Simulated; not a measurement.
## MgS(001) slab, 2 layers: phonons and vibrational spectra

Aim: the phonons of MgS(001) slab, 2 layers at a cell relaxed beforehand at this level. After the zone centre comes a 4×4×1 q mesh on a 8×8×1 k mesh.

Method: DFT PBE, scalar-relativistic, plane waves, PAW.

## (1) Set-up

The cell holds 4 atoms: 2 Mg and 2 S. Its edges and angles: a = 3.588 Å, b = 3.588 Å, c = 29.000 Å, α = 90.0°, β = 90.0°, γ = 90.0°. Vacuum lies along c.

## (2) Modes at Γ

The cell comes from relaxations at this level that are not shown. The zone centre comes first: it holds the modes that light can see, as far as symmetry allows. The response to a homogeneous field gives the Born charges and the dielectric tensor.

The input, input.yaml:

```yaml
crystal:
  lattice:
    - [2.5374112616, 2.5374112616, 0.0]
    - [-2.5374112616, 2.5374112616, 0.0]
    - [0.0, 0.0, 28.9999792]
  atoms:
    - { symbol: Mg, position: [0.0, 0.0, 0.2302859208] }
    - { symbol: Mg, position: [0.5, 0.5, 0.3076454995] }
    - { symbol: S, position: [0.5, 0.5, 0.2191985176] }
    - { symbol: S, position: [0.0, 0.0, 0.3187329027] }
  periodic: [true, true, false]
kpoints:
  mp_grid: { grid: [8, 8, 1] }
hamiltonian:
  xc: pbe
scf:
  occupations: { method: fixed }
output:
  eigenvalues: true
phonons:
  method: dfpt
  dielectric: true
```

Command:

```bash
dft run input.yaml --threads 8 --pin off --max-ram 14336MiB --backend cpu --events-out ev --progress --plain --runs-dir out
```

Then come: phonons on a q mesh. Settings of the main run: cutoff 420 eV, 8×8×1 k-mesh, 4×4×1 q-mesh, fixed occupations.

What does the calculation give for the highest optical mode at the zone centre and lowest optical zone-centre mode?

At high temperature every mode holds k_B, so the heat capacity tends to 3R = 24.94 J/(mol K) a mole of atoms; it reaches 24.69 at 1000 K. The structure is a minimum as far as tested: no mode is imaginary at the 6 irreducible wavevectors of the 4×4×1 mesh, and the softest away from the acoustic zeros lies at 65 cm⁻¹. Without the field, the optical modes at Γ span 133 to 333 cm⁻¹.

* gap on the k-mesh: 3.37 eV
* highest optical mode at the zone centre (no LO-TO term): 333 cm⁻¹
* lowest optical zone-centre mode: 133 cm⁻¹
* largest Born charge (third of the trace): 1.74 e
* lowest mode on the q mesh (acoustic modes at Γ apart): 65.0 cm⁻¹
* highest frequency on the path or at a solved wavevector: 396 cm⁻¹
* heat capacity at 300 K: 22.5 J/(mol atoms K)
* imaginary modes on the 4×4×1 q mesh: none

The strongest infrared line is at 267 cm⁻¹. In a sheet or slab the interpolated bending branch near Γ is rough, since the rotational sum rule isn't imposed. Dielectric tensors refer to the cell with its vacuum. The starting cell was built on a prototype and not taken from a measurement. These are harmonic frequencies at zero temperature: anharmonic shifts, linewidths and thermal expansion are left out.

What the underlying runs cost (DFPT phonons, PBE, MgS, 4 atoms, k-mesh 8×8×1, cutoff 420 eV), all on 8 threads of Arm Neoverse V1, shared host:

| q-mesh | wall time |
| --- | --- |
| – | 35 s |
| 4×4×1 | 3.6 min |

[Logs are printed without paths, hosts, clocks, repeated set-up lines and the standing remarks that a program may print on its own settings, such as how far it seeks lower states.]

[Hosts, paths, dates, database ids (printed as entryN), source tags and the programs' standing remarks are cut or masked in the printed files.]
